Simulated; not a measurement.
## AlP monolayer: optical mode 3 E' single part against strain, fitted and tested on a withheld row

System: AlP monolayer, 1 Al and 1 P in the cell. From the study “AlP monolayer under uniaxial strain along the armchair direction, normal to a, with the width clamped”.

Method: DFT PBE, scalar-relativistic, plane waves, PAW; PAW set soft_1. Settings shared by all rows: cutoff 420 eV, 9×9×1 k-mesh. The width is clamped, so the contraction across the strain that a free sheet shows is left out. These are harmonic frequencies at zero temperature: anharmonic shifts, linewidths and thermal expansion are left out. The starting cell was built on a prototype and not taken from a measurement. Only the zone centre was solved, so an instability at another wavevector cannot show here. In a sheet the LO-TO splitting vanishes at the zone centre, so no such term is missing here.

Optical modes are counted from below at rest and tracked from member to member by their patterns, and modes that stay within 0.3 cm⁻¹ of each other stand once; imaginary frequencies occur in the series; the cell is clamped and the atoms are relaxed.

Computed values, one withheld:

| strain (%) | optical mode 3 E' single part (cm⁻¹) |
| --- | --- |
| -3 | 557.94 |
| -2 | 546.12 |
| -1 | 534.75 |
| 0 | 523.84 |
| 1 | 513.36 |
| 2 | 503.35 |
| 3 | 493.79 |
| 4 | 484.70 |
| 5 | ? |

**Question.** Choose a law, fit it, and give the withheld optical mode 3 E' single part (strain = 5 %).

**Law.** A mode that keeps its pattern shifts smoothly with strain, linearly at first; a cubic holds the slope and its change. In symbols, ω = c0 + c1 x + c2 x² + c3 x³, x in %, with optical mode 3 E' single part in cm⁻¹.

**Fit.** Least squares on 8 rows gives c0 = 523.832, c1 = -10.6956, c2 = 0.22593 and c3 = 5.3030e-4.

| strain (%) | computed | fit | computed − fit |
| --- | --- | --- | --- |
| -3 | 557.94 | 557.938 | 0.002 |
| -2 | 546.12 | 546.123 | -0.003 |
| -1 | 534.75 | 534.753 | -0.003 |
| 0 | 523.84 | 523.832 | 0.008 |
| 1 | 513.36 | 513.363 | -0.003 |
| 2 | 503.35 | 503.349 | 0.001 |
| 3 | 493.79 | 493.793 | -0.003 |
| 4 | 484.70 | 484.698 | 0.002 |

At zero strain the mode shifts by -10.7 cm⁻¹, or -2.04 %, for each percent of strain.

**Prediction.** At strain = 5 % the law predicts 476.069 cm⁻¹. The computed value is 476.09 cm⁻¹, 0.021 above the prediction (under 0.1 % of it). The row lies beyond the fitted rows, so this is an extrapolation. The miss is 5.9 times the rms residual of the fit, 0.004.

Measured cost of this study's runs, whether or not they are used above (PBE, AlP, 2 atoms, k-mesh 9×9×1, cutoff 420 eV), all on 4 threads of Arm Neoverse V2, shared host:

| run | runs | wall time |
| --- | --- | --- |
| cell relaxation | 2 | 3.9 to 8.7 s each |
| DFPT phonons | 9 | 7.2 to 9.6 s each |
| relaxation of atoms | 8 | 7.1 to 7.7 s each |

[Hosts, paths, dates, database ids (printed as entryN), source tags and the programs' standing remarks are cut or masked in the printed files.]
